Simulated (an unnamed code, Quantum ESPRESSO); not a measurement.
# Mode couplings of AlPt in the L11 ordering in a second program, part 4 of 6

Each step names its level of theory.

So far, highest frequency, solved or plainly interpolated (cm⁻¹): step 4 (phonons and couplings with ph.x: Gaussian smearing of 0.2 eV) 380. The relaxed cell has a = 2.893, c = 12.140 Å (conventional setting).

The structure was built from a prototype and need not be the compound's stable phase.

### 6. Phonons and couplings with ph.x: Gaussian smearing of 0.2 eV (run 2)

Level of this step: DFT PBEsol, scalar-relativistic, plane waves, GBRV ultrasoft pseudopotentials (Quantum ESPRESSO).

ph.x gives each mode's frequency and linewidth; λ of a mode follows from Gaussian double-delta sums over the k mesh, here at four widths.

File ph.in:

```
phonons and couplings
 &inputph
    prefix='x',
    outdir='./tmp',
    tr2_ph=1.0d-15,
    fildyn='x.dyn',
    fildvscf='dvscf',
    ldisp=.true.,
    nq1=2,
    nq2=2,
    nq3=2,
    electron_phonon='simple',
    el_ph_ngauss=0,
    el_ph_sigma=0.00734986,
    el_ph_nsigma=4,
    alpha_mix(1)=0.5,
    amass(1)=26.9815,
    amass(2)=195.084,
 /
```

The run is started by

```bash
$ OMP_NUM_THREADS=1 mpirun -n 4 ph.x -nk 4 -in ph.in > ph.x.log
```

What it wrote:

```text
[banner, memory and clock lines left out]
Program PHONON v.7.5

     ./tmp/x.save/

     IMPORTANT: XC functional enforced from input :
     Exchange-correlation= PBESOL
                           (   1   4  10   8   0   0   0)
     Any further DFT definition will be discarded
     Please, verify this is what you really want

     G-vector sticks info

     negative rho (up, down):  1.786E-01 0.000E+00
     Reading collected, re-writing distributed wavefunctions in ./tmp/

     Dynamical matrices for ( 2, 2, 2)  uniform grid of q-points
     (   4 q-points):
       N         xq(1)         xq(2)         xq(3)
       1   0.000000000   0.000000000   0.000000000
       2   0.252610203   0.252610203  -0.817514181
       3   0.505220407  -0.564903977  -0.564903977
       4  -0.312293774  -0.312293774  -0.312293774

     Number and degeneracy of irreps per q-point
       N         xq(1)         xq(2)         xq(3)   N irreps
       1   0.000000000   0.000000000   0.000000000       4
        1   1   2   2
       2   0.252610203   0.252610203  -0.817514181       6
     No degeneracy
       3   0.505220407  -0.564903977  -0.564903977       6
     No degeneracy
       4  -0.312293774  -0.312293774  -0.312293774       4
        1   2   1   2

     Saving dvscf to file. Distribute only q points, not irreducible representations.

     Calculation of q =    0.0000000   0.0000000   0.0000000

     phonons and couplings

     bravais-lattice index     =            0
     lattice parameter (alat)  =       8.2730  a.u.
     unit-cell volume          =     197.9097 (a.u.)^3
     number of atoms/cell      =            2
     number of atomic types    =            2
     kinetic-energy cut-off    =      25.0000  Ry
     charge density cut-off    =     200.0000  Ry
     convergence threshold     =      1.0E-15
     beta                      =       0.5000
     number of iterations used =            4
     Exchange-correlation= PBESOL
                           (   1   4  10   8   0   0   0)

     celldm(1)=    8.27300  celldm(2)=    0.00000  celldm(3)=    0.00000
     celldm(4)=    0.00000  celldm(5)=    0.00000  celldm(6)=    0.00000

     crystal axes: (cart. coord. in units of alat)
               a(1) = (  0.8452  0.3779  0.3779 )
               a(2) = (  0.3779  0.8452  0.3779 )
               a(3) = (  0.3779  0.3779  0.8452 )

     reciprocal axes: (cart. coord. in units 2 pi/alat)
               b(1) = (  1.6350 -0.5052 -0.5052 )
               b(2) = ( -0.5052  1.6350 -0.5052 )
               b(3) = ( -0.5052 -0.5052  1.6350 )

     Atoms inside the unit cell:

     Cartesian axes

     site n.  atom      mass           positions (alat units)
        1  Al     26.9815   tau(    1) = (    0.00000    0.00000    0.00000  )
        2  Pt    195.0840   tau(    2) = (    0.80053    0.80053    0.80053  )

     Computing dynamical matrix for
                    q = (   0.0000000   0.0000000   0.0000000 )

     13 Sym.Ops. (with q -> -q+G )

     G cutoff =  346.7339  (   9527 G-vectors)     FFT grid: ( 40, 40, 40)
     G cutoff =  173.3669  (   3307 G-vectors)  smooth grid: ( 27, 27, 27)

     number of k points=    65  Gaussian smearing, width (Ry)=  0.0147

     PseudoPot. # 1 for Al read from file:
     ./pseudo/Al.upf
     Pseudo is Ultrasoft + core correction, Zval =  3.0
     Using radial grid of  893 points,  3 beta functions with:
                l(1) =   0
                l(2) =   1
                l(3) =   2
     Q(r) pseudized with  8 coefficients,  rinner =    0.900   0.900   0.900
                                                       0.900   0.900

     PseudoPot. # 2 for Pt read from file:
     ./pseudo/Pt.upf
     Pseudo is Ultrasoft + core correction, Zval = 16.0
     Using radial grid of  985 points,  6 beta functions with:
                l(1) =   0
                l(2) =   0
                l(3) =   1
                l(4) =   1
                l(5) =   2
                l(6) =   2
     Q(r) pseudized with  8 coefficients,  rinner =    1.300   1.300   1.300
                                                       1.300   1.300

     Mode symmetry, D_3d (-3m)  point group:

     Atomic displacements:
     There are    4 irreducible representations

     Representation     1      1 modes -  To be done

     Representation     2      1 modes -  To be done

     Representation     3      2 modes -  To be done

     Representation     4      2 modes -  To be done

     Alpha used in Ewald sum =   2.0000

     negative rho (up, down):  1.786E-01 0.000E+00

     Representation #   1 mode #   1

     Self-consistent Calculation

     Pert. #  1: Fermi energy shift (Ry) =     0.0000E+00     0.0000E+00

      thresh= 1.000E-02 alpha_mix =  0.500 |ddv_scf|^2 =  1.758E-06

     Pert. #  1: Fermi energy shift (Ry) =     1.1029E-24     0.0000E+00

      thresh= 1.326E-04 alpha_mix =  0.500 |ddv_scf|^2 =  3.358E-07

     Pert. #  1: Fermi energy shift (Ry) =    -2.7573E-25     0.0000E+00

      thresh= 5.795E-05 alpha_mix =  0.500 |ddv_scf|^2 =  1.346E-08

     Pert. #  1: Fermi energy shift (Ry) =     6.8932E-26     0.0000E+00

      thresh= 1.160E-05 alpha_mix =  0.500 |ddv_scf|^2 =  3.090E-11

     Pert. #  1: Fermi energy shift (Ry) =     0.0000E+00     0.0000E+00

      thresh= 5.558E-07 alpha_mix =  0.500 |ddv_scf|^2 =  2.389E-12

     Pert. #  1: Fermi energy shift (Ry) =     0.0000E+00     0.0000E+00

      thresh= 1.546E-07 alpha_mix =  0.500 |ddv_scf|^2 =  4.738E-14

     Pert. #  1: Fermi energy shift (Ry) =     0.0000E+00     0.0000E+00

      thresh= 2.177E-08 alpha_mix =  0.500 |ddv_scf|^2 =  3.040E-16

     End of self-consistent calculation

     Convergence has been achieved

     Representation #   2 mode #   2

     Self-consistent Calculation

     Pert. #  1: Fermi energy shift (Ry) =     0.0000E+00     0.0000E+00

      thresh= 1.000E-02 alpha_mix =  0.500 |ddv_scf|^2 =  2.022E-04

     Pert. #  1: Fermi energy shift (Ry) =     0.0000E+00     0.0000E+00

      thresh= 1.422E-03 alpha_mix =  0.500 |ddv_scf|^2 =  3.733E-05

     Pert. #  1: Fermi energy shift (Ry) =     0.0000E+00     0.0000E+00

      thresh= 6.110E-04 alpha_mix =  0.500 |ddv_scf|^2 =  1.263E-07

     Pert. #  1: Fermi energy shift (Ry) =     0.0000E+00     0.0000E+00

      thresh= 3.554E-05 alpha_mix =  0.500 |ddv_scf|^2 =  1.518E-09

     Pert. #  1: Fermi energy shift (Ry) =     0.0000E+00     0.0000E+00

      thresh= 3.896E-06 alpha_mix =  0.500 |ddv_scf|^2 =  5.453E-11

     Pert. #  1: Fermi energy shift (Ry) =     0.0000E+00     0.0000E+00

      thresh= 7.384E-07 alpha_mix =  0.500 |ddv_scf|^2 =  1.534E-12

     Pert. #  1: Fermi energy shift (Ry) =     0.0000E+00     0.0000E+00

[...]
PseudoPot. # 2 for Pt read from file:
     ./pseudo/Pt.upf
     Pseudo is Ultrasoft + core correction, Zval = 16.0
     Using radial grid of  985 points,  6 beta functions with:
[...]
Q(r) pseudized with  8 coefficients,  rinner =    1.300   1.300   1.300
                                                       1.300   1.300

     atomic species   valence    mass     pseudopotential
     Al                3.00    26.98150     Al( 1.00)
     Pt               16.00   195.08400     Pt( 1.00)

     12 Sym. Ops., with inversion, found

   Cartesian axes

     site n.     atom                  positions (alat units)
         1        Al     tau(   1) = (   0.0000000   0.0000000   0.0000000  )
         2        Pt     tau(   2) = (   0.8005283   0.8005283   0.8005283  )

     number of k points=   130  Gaussian smearing, width (Ry)=  0.0147

     Number of k-points >= 100: set verbosity='high' to print them.

     Dense  grid:     9527 G-vectors     FFT dimensions: (  40,  40,  40)

     Smooth grid:     3307 G-vectors     FFT dimensions: (  27,  27,  27)

     The potential is recalculated from file :
     ./tmp/_ph0/x.q_4/x.save/charge-density

     negative rho (up, down):  1.786E-01 0.000E+00
     Starting wfcs are   16 atomic +    3 random wfcs

     Band Structure Calculation
     Davidson diagonalization with overlap

     ethr =  5.26E-11,  avg # of iterations = 15.8

     End of band structure calculation

     Number of k-points >= 100: set verbosity='high' to print the bands.

     the Fermi energy is    16.2678 ev

     Writing config to output data dir ./tmp/_ph0/x.q_4/x.save/ :
     XML data file

     phonons and couplings

     bravais-lattice index     =            0
     lattice parameter (alat)  =       8.2730  a.u.
     unit-cell volume          =     197.9097 (a.u.)^3
     number of atoms/cell      =            2
     number of atomic types    =            2
     kinetic-energy cut-off    =      25.0000  Ry
     charge density cut-off    =     200.0000  Ry
     convergence threshold     =      1.0E-15
     beta                      =       0.5000
     number of iterations used =            4
     Exchange-correlation= PBESOL
                           (   1   4  10   8   0   0   0)

     celldm(1)=    8.27300  celldm(2)=    0.00000  celldm(3)=    0.00000
     celldm(4)=    0.00000  celldm(5)=    0.00000  celldm(6)=    0.00000

     crystal axes: (cart. coord. in units of alat)
               a(1) = (  0.8452  0.3779  0.3779 )
               a(2) = (  0.3779  0.8452  0.3779 )
               a(3) = (  0.3779  0.3779  0.8452 )

     reciprocal axes: (cart. coord. in units 2 pi/alat)
               b(1) = (  1.6350 -0.5052 -0.5052 )
               b(2) = ( -0.5052  1.6350 -0.5052 )
               b(3) = ( -0.5052 -0.5052  1.6350 )

     Atoms inside the unit cell:

     Cartesian axes

     site n.  atom      mass           positions (alat units)
        1  Al     26.9815   tau(    1) = (    0.00000    0.00000    0.00000  )
        2  Pt    195.0840   tau(    2) = (    0.80053    0.80053    0.80053  )

     Computing dynamical matrix for
                    q = (  -0.3122938  -0.3122938  -0.3122938 )

     13 Sym.Ops. (with q -> -q+G )

     G cutoff =  346.7339  (   9527 G-vectors)     FFT grid: ( 40, 40, 40)
     G cutoff =  173.3669  (   3307 G-vectors)  smooth grid: ( 27, 27, 27)

     number of k points=   130  Gaussian smearing, width (Ry)=  0.0147

     PseudoPot. # 1 for Al read from file:
     ./pseudo/Al.upf
     Pseudo is Ultrasoft + core correction, Zval =  3.0
     Using radial grid of  893 points,  3 beta functions with:
[...]
l(2) =   1
                l(3) =   2
     Q(r) pseudized with  8 coefficients,  rinner =    0.900   0.900   0.900
                                                       0.900   0.900

     PseudoPot. # 2 for Pt read from file:
     ./pseudo/Pt.upf
     Pseudo is Ultrasoft + core correction, Zval = 16.0
     Using radial grid of  985 points,  6 beta functions with:
                l(1) =   0
                l(2) =   0
                l(3) =   1
                l(4) =   1
                l(5) =   2
                l(6) =   2
     Q(r) pseudized with  8 coefficients,  rinner =    1.300   1.300   1.300
                                                       1.300   1.300

     Mode symmetry, D_3d (-3m)  point group:

     Atomic displacements:
     There are    4 irreducible representations

     Representation     1      1 modes -  To be done

     Representation     2      2 modes -  To be done

     Representation     3      1 modes -  To be done

     Representation     4      2 modes -  To be done

     Alpha used in Ewald sum =   2.0000

     negative rho (up, down):  1.786E-01 0.000E+00

     Representation #   1 mode #   1

     Self-consistent Calculation

[...]
End of self-consistent calculation

     Convergence has been achieved

     Representation #   2 modes #   2   3

     Self-consistent Calculation

[...]
End of self-consistent calculation

     Convergence has been achieved

     Representation #   3 mode #   4

     Self-consistent Calculation

[...]
thresh= 1.169E-08 alpha_mix =  0.500 |ddv_scf|^2 =  4.075E-16

     End of self-consistent calculation

     Convergence has been achieved

     Representation #   4 modes #   5   6

     Self-consistent Calculation

      thresh= 1.000E-02 alpha_mix =  0.500 |ddv_scf|^2 =  3.691E-08

      thresh= 1.921E-05 alpha_mix =  0.500 |ddv_scf|^2 =  8.328E-09

      thresh= 9.126E-06 alpha_mix =  0.500 |ddv_scf|^2 =  1.959E-11

      thresh= 4.426E-07 alpha_mix =  0.500 |ddv_scf|^2 =  2.779E-13

      thresh= 5.271E-08 alpha_mix =  0.500 |ddv_scf|^2 =  4.067E-14

      thresh= 2.017E-08 alpha_mix =  0.500 |ddv_scf|^2 =  1.404E-15

      thresh= 3.747E-09 alpha_mix =  0.500 |ddv_scf|^2 =  2.995E-18

     End of self-consistent calculation

     Convergence has been achieved

     Number of q in the star =    1
     List of q in the star:
          1  -0.312293774  -0.312293774  -0.312293774

     Diagonalizing the dynamical matrix

     q = (   -0.312293774  -0.312293774  -0.312293774 )

 **************************************************************************
     freq (    1) =       1.717203 [THz] =      57.279714 [cm-1]
     freq (    2) =       1.717203 [THz] =      57.279714 [cm-1]
     freq (    3) =       3.447832 [THz] =     115.007298 [cm-1]
     freq (    4) =       5.367842 [THz] =     179.051920 [cm-1]
     freq (    5) =       5.367842 [THz] =     179.051920 [cm-1]
     freq (    6) =      11.375633 [THz] =     379.450276 [cm-1]
 **************************************************************************

     Mode symmetry, D_3d (-3m)  point group:

     freq (   1-   2) =         57.3  [cm-1]   --> E_g  L_3
     freq (   3-   3) =        115.0  [cm-1]   --> A_1g L_1
     freq (   4-   5) =        179.1  [cm-1]   --> E_u  L_3'
     freq (   6-   6) =        379.5  [cm-1]   --> A_2u L_2'

     Gaussian Broadening:   0.007 Ry, ngauss=   0
     DOS =  2.342449 states/spin/Ry/Unit Cell at Ef= 16.274562 eV
     double delta at Ef =  0.051425
[...]
Gaussian Broadening:   0.015 Ry, ngauss=   0
     DOS =  3.246852 states/spin/Ry/Unit Cell at Ef= 16.267834 eV
     double delta at Ef = 21.863893
[...]
Gaussian Broadening:   0.022 Ry, ngauss=   0
     DOS =  3.789332 states/spin/Ry/Unit Cell at Ef= 16.254700 eV
     double delta at Ef = 46.124946
[...]
lambda(    5)=  0.0014   gamma=    0.14 GHz
     lambda(    6)=  0.0143   gamma=    6.70 GHz

     Gaussian Broadening:   0.029 Ry, ngauss=   0
     DOS =  4.176165 states/spin/Ry/Unit Cell at Ef= 16.244468 eV
     double delta at Ef = 56.136799
     lambda(    1)=  0.3044   gamma=    3.58 GHz
     lambda(    2)=  0.3044   gamma=    3.58 GHz
     lambda(    3)=  0.0170   gamma=    0.81 GHz
     lambda(    4)=  0.0020   gamma=    0.23 GHz
     lambda(    5)=  0.0020   gamma=    0.23 GHz
     lambda(    6)=  0.0360   gamma=   18.58 GHz
```

This step gave:

| Item | Value |
| --- | --- |
| highest frequency, solved or plainly interpolated | 379.5 cm⁻¹ |
| omega log against width | 13.72, 13.76, 12.93, 12.82 meV, at widths 0.1 to 0.4 eV |

As ph.x prints them, no sum rule imposed; at the zone centre the sum is no linewidth. Double-delta sums:

```
  q1    q2    q3  star  mode  omega (meV)  lambda_q, sigma 0.1 eV  lambda_q, sigma 0.2 eV  lambda_q, sigma 0.3 eV  lambda_q, sigma 0.4 eV  half width at sigma 0.2 (meV)
   0     0     0     1     1       -1.198                       0                       0                       0                       0                              0
   0     0     0     1     2       -1.198                       0                       0                       0                       0                              0
   0     0     0     1     3       -1.037                       0                       0                       0                       0                              0
   0     0     0     1     4        20.33                       0                 2.00e-4                  0.0042                  0.0097                        8.27e-5
   0     0     0     1     5        20.33                       0                 2.00e-4                  0.0042                  0.0097                        8.27e-5
   0     0     0     1     6        39.04                       0                       0                 3.00e-4                 8.00e-4                              0
   0     0  -0.5     3     1        9.235                  0.0158                  0.1283                  0.1403                  0.1294                       0.008189
   0     0  -0.5     3     2        10.94                  0.0396                  0.1023                   0.097                  0.0976                       0.009181
   0     0  -0.5     3     3        19.61                  0.0068                  0.0142                  0.0111                  0.0102                       0.004094
   0     0  -0.5     3     4        27.78                  0.0082                   0.022                   0.022                   0.019                        0.01274
   0     0  -0.5     3     5        39.47                  0.0294                  0.1501                  0.1396                   0.116                         0.1752
   0     0  -0.5     3     6        40.54                  0.0114                  0.0358                  0.0319                  0.0284                        0.04417
   0  -0.5  -0.5     3     1        9.698                  0.1002                  0.0861                  0.0677                  0.0585                       0.006079
   0  -0.5  -0.5     3     2        10.09                  0.0054                  0.1467                  0.1579                  0.1292                        0.01121
   0  -0.5  -0.5     3     3        16.89                 4.00e-4                  0.0138                  0.0278                  0.0324                       0.002936
   0  -0.5  -0.5     3     4        26.44                 2.00e-4                   0.004                  0.0054                  0.0052                       0.002109
   0  -0.5  -0.5     3     5        36.94                 1.00e-4                  0.0036                  0.0087                  0.0114                       0.003722
   0  -0.5  -0.5     3     6        40.66                       0                 1.00e-4                 3.00e-4                  0.0011                        8.27e-5
-0.5  -0.5  -0.5     1     1        7.102                 6.00e-4                  0.1756                  0.2982                  0.3044                       0.006658
-0.5  -0.5  -0.5     1     2        7.102                 6.00e-4                  0.1756                  0.2982                  0.3044                       0.006658
-0.5  -0.5  -0.5     1     3        14.26                       0                  0.0018                  0.0098                   0.017                        2.89e-4
-0.5  -0.5  -0.5     1     4         22.2                       0                 5.00e-4                  0.0014                   0.002                        2.07e-4
-0.5  -0.5  -0.5     1     5         22.2                       0                 5.00e-4                  0.0014                   0.002                        2.07e-4
-0.5  -0.5  -0.5     1     6        47.05                       0                  0.0018                  0.0143                   0.036                       0.002936
```

Mean over the q mesh without its centre; few wavevectors enter, so none of the widths can be taken as converged. Table of coupling constant λ, lambda by Gaussian width:

```
Gaussian width (eV)  coupling constant λ, lambda
              0.100                       0.0934
              0.200                        0.354
              0.300                        0.393
              0.400                        0.369
```

λ runs from 0.0934 at 0.1 eV to 0.369 at 0.4 eV.

(Part 4 of 6 ends here.)

[Logs are printed without paths, hosts, clocks, repeated set-up lines and the standing remarks that a program may print on its own settings, such as how far it seeks lower states.]

[Hosts, paths, dates, database ids (printed as entryN), source tags and the programs' standing remarks are cut or masked in the printed files.]
